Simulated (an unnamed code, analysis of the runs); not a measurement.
# Scatterers in a linear Pb chain, part 4 of 4

Wanted: T(E), conductance and thermopower of the chain with each of a few defects.

unnamed code; DFT PBE, plane waves, PAW; relaxation of a chain's period (the session's first sound run).

So far, conductance of the junction (G₀): step 5 (the open system, defect one Pb replaced by Re) 2.24.

## 8. The open system, defect one Pb replaced by Y

This step: DFT PBE, plane waves, PAW; transmission of a junction in a chain (unnamed code).

The transmission is computed for this geometry in the same way.

input.yaml

```yaml
crystal:
  lattice:
    - [7.5, 0.0, 0.0]
    - [0.0, 7.5, 0.0]
    - [0.0, 0.0, 35.8207947793]
  atoms:
    - { symbol: Pb, position: [0.5, 0.5, 0.0] }
    - { symbol: Pb, position: [0.5, 0.5, 0.081490828] }
    - { symbol: Pb, position: [0.5, 0.5, 0.162981656] }
    - { symbol: Pb, position: [0.5, 0.5, 0.244472484] }
    - { symbol: Pb, position: [0.5, 0.5, 0.3328811861], spin: -0.07 }
    - { symbol: Pb, position: [0.5, 0.5, 0.4133803954] }
    - { symbol: "Y", position: [0.5, 0.5, 0.5], spin: 0.4 }
    - { symbol: Pb, position: [0.5, 0.5, 0.5866196046] }
    - { symbol: Pb, position: [0.5, 0.5, 0.6671188139], spin: -0.07 }
    - { symbol: Pb, position: [0.5, 0.5, 0.755527516] }
    - { symbol: Pb, position: [0.5, 0.5, 0.837018344] }
    - { symbol: Pb, position: [0.5, 0.5, 0.918509172] }
magnetization:
  spin_polarized: true
kpoints:
  mp_grid: { grid: [1, 1, 4] }
scf:
  occupations: { method: fermi_dirac, width: 0.05 }
hamiltonian:
  xc: pbe
output:
  transmission:
    e_range: [-2, 2]
    de: 0.035
    kmesh: [1, 1]
    reduced_basis: true
    leads: [[11, 0]]
  dos: { projected: true, e_range: [-4, 3] }
  write_potential: true
  write_density: true
  volumetric_format: npy
```

Launch:

```bash
$ dft run input.yaml --threads 4 --pin off --max-ram 8192MiB --backend cpu --events-out ev --progress --plain --runs-dir out
```

Numbers of over 12 decimals in the logs are rounded to 6 here.

Output:

```text
[...]
Crystal: 12 atoms, lattice volume = 2014.920 Å³
Basis set: ecut = 420 eV, 39391 PW (Γ)
Bands: 100, of which v1, the nominal top of the filled ones, is band 83 counted from 1 (82 counted from 0)
Symmetry: 16 space group operations
[...]
k-points: 3 of 4
[...]
Starting moments: Σ|m| = 0.54 μB on 3 of 12 sites
[...]
SCF iter   1: F=—  HF=-134803.573692 eV  |F-HF|=—  |Δ(HF+E_count)|=         —  Δρ=4.91e-3 (↑4.91e-3 ↓4.44e-3)  dr2=7.63e0  dr2_m=1.03e-2  M=0.035 μB ∫|m|=0.220 μB  β_m=0.30  ethr=3.10e-3  ⟨swp⟩=6.7  Hψ=2228  notcnv=0
[...]
SCF iter  28: F=-134802.103151 eV  HF=-134802.103151 eV  |F-HF|=4.95e-10  |Δ(HF+E_count)|=   8.00e-9  Δρ=1.03e-7 (↑1.03e-7 ↓9.15e-8)  dr2=1.01e-9  dr2_m=1.09e-10  M=1.271 μB ∫|m|=3.463 μB  ethr=2.78e-12  ⟨swp⟩=10.7  Hψ=2318  notcnv=0
SCF 1 converged in 28 iterations: F = -134802.103151 eV  dr2 = 1.01e-9
[...]
at 2 of the mixer's solves, the last at iteration 16, it left a direction of its history that read negative out of its fit and stepped the other way along it
transmission: 90 of 540 steps passed
transmission: 135 of 540 steps passed
[...]
transmission: 540 of 540 steps passed
[...]
SCF converged after 28 iterations
Magnetization: 1.2713 μB (83.1356 up, 81.8644 down)
Absolute magnetization: 3.5042 μB (∫|ρ↑−ρ↓|, with the PAW one-centre terms)
[...]
Per-site moments (μB) at R_I (Å): [(0.108730, 1.204115), (-0.056165, 1.204115), (-0.010238, 1.204115), (0.117619, 1.204115), (-0.074098, 1.189463), (0.013048, 1.189463), (0.330284, 1.279898), (0.013048, 1.189463), (-0.074098, 1.189463), (0.117619, 1.204115), (-0.010238, 1.204115), (-0.056165, 1.204115)]
Free energy (F): -134802.103151 eV
[...]
Internal energy: -134801.966199 eV  (E = F + TS)
E sigma→0 (E₀):  -134802.034675 eV
Entropy (-TS):   -0.136951 eV (-11.413 meV/atom)
Fermi energy:    -1.247193 eV
[...]
--- Band table (eV; the first three rows and the last of 6) ---
  k-point 0 ↑: bands = [... 79 lower, -1.5816, -1.5680, -1.5680, -1.1791, -1.1791, -1.1709, -0.9318, -0.9318, ... 13 higher]
  k-point 1 ↑: bands = [... 79 lower, -1.5917, -1.4755, -1.4755, -1.2434, -1.2434, -1.1716, -0.8612, -0.8612, ... 13 higher]
  k-point 2 ↑: bands = [... 79 lower, -1.3953, -1.3887, -1.3887, -1.3318, -1.3318, -1.1738, -0.7774, -0.7774, ... 13 higher]
  k-point 2 ↓: bands = [... 79 lower, -1.3937, -1.3937, -1.1708, -1.1544, -1.1544, -0.9872, -0.6860, -0.6860, ... 13 higher]
--- Transmission ---
  basis      : 497 plane waves across, 45 finite elements along
  points     : 1, standing for a mesh of 1 x 1
[...]
filled         : 1.5 meV under the level at which it is neutral
    channels       : 3.000000e0 up, 3.000000e0 down
[...]
junction   : crystal 0 to crystal 0, 1.46 to 34.36 Å
    transmission   : 1.774272e0 up, 9.840290e-1 down
[...]
conductance    : 1.8583e14 S/m² at 300 K (1.8539e14 on every other energy)
[...]
resistance     : 2.6943e-3 Ω µm² beyond half of each lead's own
```

It took 1.9 min on 4 threads of Intel Xeon Platinum 8375C at 2.90GHz (Ice Lake), shared host; peak memory 4.4 GiB.

Numbers from this step:

```yaml
energy_at_zero_smearing: -134802.0347 eV
total_moment: 1.271 μB
absolute_moment: 3.504 μB
transmission_at_the_energy_nearest_the_fermi_level_spin_up: 1.774
transmission_at_the_energy_nearest_the_fermi_level_spin_down: 0.9840
step_of_the_lead_s_hamiltonian: 150.1 meV
conductance_of_the_junction: 1.349 G₀
```

The transmission by energy, zero at the Fermi level:

| energy (eV) | spin up | spin down |
| --- | --- | --- |
| -2.000 | 0.843 | 0.606 |
| -1.895 | 0.938 | 0.664 |
| -1.790 | 0.969 | 0.730 |
| -1.685 | 0.977 | 0.793 |
| -1.615 | 0.976 | 0.829 |
| -1.510 | 0.970 | 0.870 |
| -1.405 | 0.961 | 0.895 |
| -1.300 | 0.950 | 0.906 |
| -1.195 | 0.939 | 0.905 |
| -1.090 | 0.930 | 0.892 |
| -0.985 | 0.923 | 0.869 |
| -0.915 | 0.921 | 0.849 |
| -0.810 | 0.920 | 0.812 |
| -0.705 | 0.924 | 0.770 |
| -0.600 | 1.04 | 0.728 |
| -0.495 | 2.53 | 0.724 |
| -0.390 | 2.74 | 2.61 |
| -0.355 | 2.96 | 2.55 |
| -0.285 | 2.65 | 2.52 |
| -0.215 | 2.26 | 1.42 |
| -0.110 | 2.41 | 0.969 |
| -0.075 | 2.46 | 0.949 |
| -0.005 | 1.77 | 0.984 |
| 0.100 | 0.736 | 1.18 |
| 0.205 | 0.559 | 1.53 |
| 0.310 | 0.614 | 1.86 |
| 0.415 | 0.779 | 1.34 |
| 0.485 | 0.951 | 1.02 |
| 0.590 | 1.29 | 1.14 |
| 0.695 | 1.65 | 1.48 |
| 0.800 | 1.93 | 1.88 |
| 0.905 | 2.11 | 2.12 |
| 1.010 | 2.20 | 2.18 |
| 1.115 | 2.24 | 2.20 |
| 1.185 | 2.25 | 2.16 |
| 1.290 | 2.25 | 1.89 |
| 1.395 | 2.20 | 1.49 |
| 1.500 | 1.94 | 1.19 |
| 1.605 | 1.47 | 1.03 |
| 1.710 | 1.06 | 0.970 |
| 1.815 | 0.834 | 0.965 |
| 1.885 | 0.760 | 0.979 |

Open channels of the lead against energy, zero at the Fermi level:

| energy (eV) | spin up | spin down |
| --- | --- | --- |
| -2.00 | 1 | 1 |
| -1.90 | 1 | 1 |
| -1.79 | 1 | 1 |
| -1.69 | 1 | 1 |
| -1.58 | 1 | 1 |
| -1.48 | 1 | 1 |
| -1.37 | 1 | 1 |
| -1.23 | 1 | 1 |
| -1.12 | 1 | 1 |
| -1.02 | 1 | 1 |
| -0.92 | 1 | 1 |
| -0.81 | 3 | 1 |
| -0.70 | 3 | 1 |
| -0.60 | 3 | 1 |
| -0.49 | 3 | 3 |
| -0.39 | 3 | 3 |
| -0.28 | 3 | 3 |
| -0.18 | 3 | 3 |
| -0.07 | 3 | 3 |
| -0.01 | 3 | 3 |
| 0.07 | 3 | 3 |
| 0.17 | 3 | 3 |
| 0.28 | 3 | 3 |
| 0.38 | 3 | 3 |
| 0.48 | 3 | 3 |
| 0.59 | 3 | 3 |
| 0.69 | 3 | 3 |
| 0.80 | 3 | 3 |
| 0.91 | 3 | 3 |
| 1.01 | 3 | 3 |
| 1.11 | 3 | 3 |
| 1.22 | 3 | 3 |
| 1.36 | 3 | 3 |
| 1.47 | 3 | 3 |
| 1.57 | 3 | 3 |
| 1.68 | 3 | 3 |
| 1.78 | 3 | 3 |
| 1.89 | 3 | 3 |
| 1.99 | 3 | 3 |

Projected DOS an atom over height of the atomic layer and energy from the Fermi level. Layers: Pb Pb Pb Pb Pb Pb Y Pb Pb Pb Pb Pb (hydrogen named only where alone); broadened by a Gaussian of 0.15 eV, since few k-points sample the long cell.

Ten even steps from '_' (0.00 states/eV) to '@' (6.49 states/eV), each cell a mean:
```
....__..::..--..::..__..
........::..@@..::......
::......::..@@..::......
............@@..........
__::__::....**....::__::
......::..::--::..::....
::..::::::------::::::..
::--------======--------
------::::::::::::::----
....__________________..
________________________
________________________
________________________
________________________
________________________
________________________
________________________
________________________
________________________
________________________
________________________
________________________
```
Columns: height of the atomic layer (Å) from 0 to 32.9; rows upwards: energy from the Fermi level (eV) from -3.98 to 1.47.

Site moment by atom:

| atom | site moment (μB) |
| --- | --- |
| Pb1 | 0.109 |
| Pb2 | -0.056 |
| Pb3 | -0.010 |
| Pb4 | 0.118 |
| Pb5 | -0.074 |
| Pb6 | 0.013 |
| Y7 | 0.330 |
| Pb8 | 0.013 |
| Pb9 | -0.074 |
| Pb10 | 0.118 |
| Pb11 | -0.010 |
| Pb12 | -0.056 |

The conductance is 1.35 G₀, with 3 spin-up and 3 spin-down channels open in the lead. The lead's Hamiltonian steps by 150.1 meV, which the program calls too much for a lead. The largest term of the program's error estimate is 136 %.

## 9. Landauer integrals

This step: Landauer integrals over the computed T(E), interpolated linearly between its energies (analysis of the runs above).

Numbers from this step:

```yaml
conductance_at_300_k_interpolated_from_t_e: 1.349 G₀
thermopower_at_300_k: 23.91 μV/K
lorenz_number_over_l0: 0.9736
spin_polarisation_of_the_transmission: 26.46 %
```

T(E) held rigid; rough near sharp steps of T(E). The conductance at 300 K by shift of the leads' level:

| shift of the leads' level (eV) | conductance at 300 K (G₀) |
| --- | --- |
| -1.65 | 0.893 |
| -1.55 | 0.913 |
| -1.40 | 0.927 |
| -1.30 | 0.927 |
| -1.20 | 0.922 |
| -1.10 | 0.912 |
| -0.95 | 0.890 |
| -0.85 | 0.873 |
| -0.75 | 0.856 |
| -0.65 | 0.883 |
| -0.50 | 1.59 |
| -0.40 | 2.33 |
| -0.30 | 2.53 |
| -0.15 | 1.72 |
| -0.05 | 1.56 |
| 0.05 | 1.13 |
| 0.15 | 0.998 |
| 0.30 | 1.19 |
| 0.40 | 1.11 |
| 0.50 | 1.04 |
| 0.65 | 1.41 |
| 0.75 | 1.74 |
| 0.85 | 2.01 |
| 0.95 | 2.15 |
| 1.10 | 2.21 |
| 1.20 | 2.18 |
| 1.30 | 2.04 |
| 1.40 | 1.83 |
| 1.55 | 1.42 |
| 1.65 | 1.15 |

T(E) held rigid; rough near sharp steps of T(E). Thermopower at 300 K against shift of the leads' level:

| shift of the leads' level (eV) | thermopower at 300 K (μV/K) |
| --- | --- |
| -1.6 | -1.65 |
| -1.4 | -0.267 |
| -1.2 | 0.624 |
| -1.0 | 1.22 |
| -0.8 | 1.38 |
| -0.6 | -30.9 |
| -0.4 | -23.5 |
| -0.2 | 18.5 |
| 0.0 | 23.9 |
| 0.2 | -8.93 |
| 0.4 | 10.5 |
| 0.6 | -16.8 |
| 0.8 | -10.3 |
| 1.0 | -1.83 |
| 1.2 | 2.81 |
| 1.4 | 9.61 |
| 1.6 | 15.5 |

The two levels move by half the bias each and T(E) is held rigid. Current from the zero-bias T(E) against bias:

| bias (V) | current from the zero-bias T(E) (μA) |
| --- | --- |
| 0.000 | 0 |
| 0.100 | 10.4 |
| 0.200 | 20.9 |
| 0.300 | 31.3 |
| 0.400 | 42.1 |
| 0.500 | 54.2 |
| 0.600 | 67.9 |
| 0.700 | 82.6 |
| 0.800 | 96.7 |
| 0.900 | 109 |
| 1.000 | 120 |
| 1.100 | 130 |
| 1.200 | 139 |
| 1.300 | 147 |
| 1.400 | 157 |
| 1.500 | 166 |
| 1.600 | 177 |
| 1.700 | 188 |
| 1.800 | 199 |
| 1.900 | 211 |
| 2.000 | 222 |

The thermopower is 23.9 μV/K. The Lorenz ratio is 0.97, where the Wiedemann-Franz law gives 1. Moving the level by up to 0.1 eV either way gives 6.6 to 24 μV/K.

## 10. A varied input

This step: DFT scan0x, plane waves, PAW; transmission of a junction in a chain; changed: hamiltonian.xc = "scan0x", scf.max_iter = 60 (unnamed code).

System of this step: linear Pb chain, one Pb replaced by Re. The cell holds 12 atoms: 11 Pb and 1 Re. Its edges and angles: a = 7.500 Å, b = 7.500 Å, c = 35.119 Å, α = 90.0°, β = 90.0°, γ = 90.0°. Regions: held atoms, 7 atoms (7 Pb); free atoms, 5 atoms (4 Pb and 1 Re). Vacuum lies along a and b. The structure's axis is c.

The input of the transmission run (one Pb replaced by Re) is made doubtful on purpose.

input.yaml, the sections that differ from step 8:

```yaml
crystal:
  lattice:
    - [7.5, 0.0, 0.0]
    - [0.0, 7.5, 0.0]
    - [0.0, 0.0, 35.1187947793]
  atoms:
    - { symbol: Pb, position: [0.5, 0.5, 0.0] }
    - { symbol: Pb, position: [0.5, 0.5, 0.083119772] }
    - { symbol: Pb, position: [0.5, 0.5, 0.166239545] }
    - { symbol: Pb, position: [0.5, 0.5, 0.249359317] }
    - { symbol: Pb, position: [0.5, 0.5, 0.336554036], spin: 0.1 }
    - { symbol: Pb, position: [0.5, 0.5, 0.4225538228], spin: -0.09 }
    - { symbol: Re, position: [0.5, 0.5, 0.5], spin: 2.55 }
    - { symbol: Pb, position: [0.5, 0.5, 0.5774461772], spin: -0.09 }
    - { symbol: Pb, position: [0.5, 0.5, 0.663445964], spin: 0.1 }
    - { symbol: Pb, position: [0.5, 0.5, 0.750640683] }
    - { symbol: Pb, position: [0.5, 0.5, 0.833760455] }
    - { symbol: Pb, position: [0.5, 0.5, 0.916880228] }
scf:
  occupations: { method: fermi_dirac, width: 0.05 }
  max_iter: 60
hamiltonian:
  xc: scan0x
# magnetization, kpoints, output: as in step 8
```

Output:

```text
Error: YAML parse error: error: line 27 column 7: hamiltonian.xc: unknown variant `scan0x`, expected one of `lda`, `lda-pw`, `pw92`, `pbe`, `pbesol`, `rpbe`, `revpbe`, `blyp`, `pbe0`, `revpbe0`, `b3lyp`, `b3lyp5`, `hse06`, `wpbeh`, `hiss`, `lc_wpbe`, `cam_b3lyp`, `hf`, `r2scan`, `r2scanh`, `r2scan0`, `r2scan50`
  --> <input>:27:7
   |
25 |   max_iter: 60
26 | hamiltonian:
27 |   xc: scan0x
   |       ^ hamiltonian.xc: unknown variant `scan0x`, expected one of `lda`, `lda-pw`, `pw92`, `pbe`, `pbesol`, `rpbe`, `revpbe`, `blyp`, `pbe0`, `revpbe0`, `b3lyp`, `b3lyp5`, `hse06`, `wpbeh`, `hiss`, `lc_wpbe`, `cam_b3lyp`, `hf`, `r2scan`, `r2scanh`, `r2scan0`, `r2scan50`
28 | output:
29 |   transmission:
   |
```

It took 0.02 s on 4 threads; peak memory 0.03 GiB.

The input was rejected at the start.

The program's message: “Error: YAML parse error: error: line 27 column 7: hamiltonian.xc: unknown variant `scan0x`, expected one of `lda`, `lda-pw`, `pw92`, `pbe`, `pbesol`, `rpbe`, `revpbe`, `blyp`, `pbe0`, `revpbe0`, `b3ly …”

The change that led to it: hamiltonian.xc = "scan0x".

## 11. Outcome

| Property | Result |
| --- | --- |
| conductance of the perfect wire | 3.00 G₀ |
| conductance, one Pb replaced by Re | 2.24 G₀ |
| thermopower, one Pb replaced by Re | 3.29 μV/K |
| conductance, one Pb replaced by Y | 1.35 G₀ (one error term of 136 %, so a rough value at best) |
| thermopower, one Pb replaced by Y | 23.9 μV/K (rough, as the conductance is) |
| spin polarisation of T at the Fermi level, one Pb replaced by Y | 26.5 % |

In words: The lowest conductance comes with one Pb replaced by Y (1.35 G₀) and the highest with one Pb replaced by Re (2.24 G₀); the error terms are large enough to blur that order. With one Pb replaced by Re, 75 % of the conductance of that run's own lead (3.00 G₀) is left. With one Pb replaced by Y, 45 % of the conductance of that run's own lead (3.00 G₀) is left. Transport is coherent and elastic here: the atoms are frozen, so scattering by vibrations plays no part. Spin-orbit coupling is left out, which matters for the bands of heavy atoms. No search over magnetic orders was made; another may lie lower. In 2 runs the program finds the step of the lead's Hamiltonian too large, so longer leads may change the transmission. One term of the program's error estimate for a conductance, of a junction or of the perfect wire, reaches 136 % in this session. The lead's cell of one atom keeps the chain straight and evenly spaced; a zigzag or dimerised form may lie lower.

[Logs are printed without paths, hosts, clocks, repeated set-up lines and the standing remarks that a program may print on its own settings, such as how far it seeks lower states.]

[Hosts, paths, dates, database ids (printed as entryN), source tags and the programs' standing remarks are cut or masked in the printed files.]
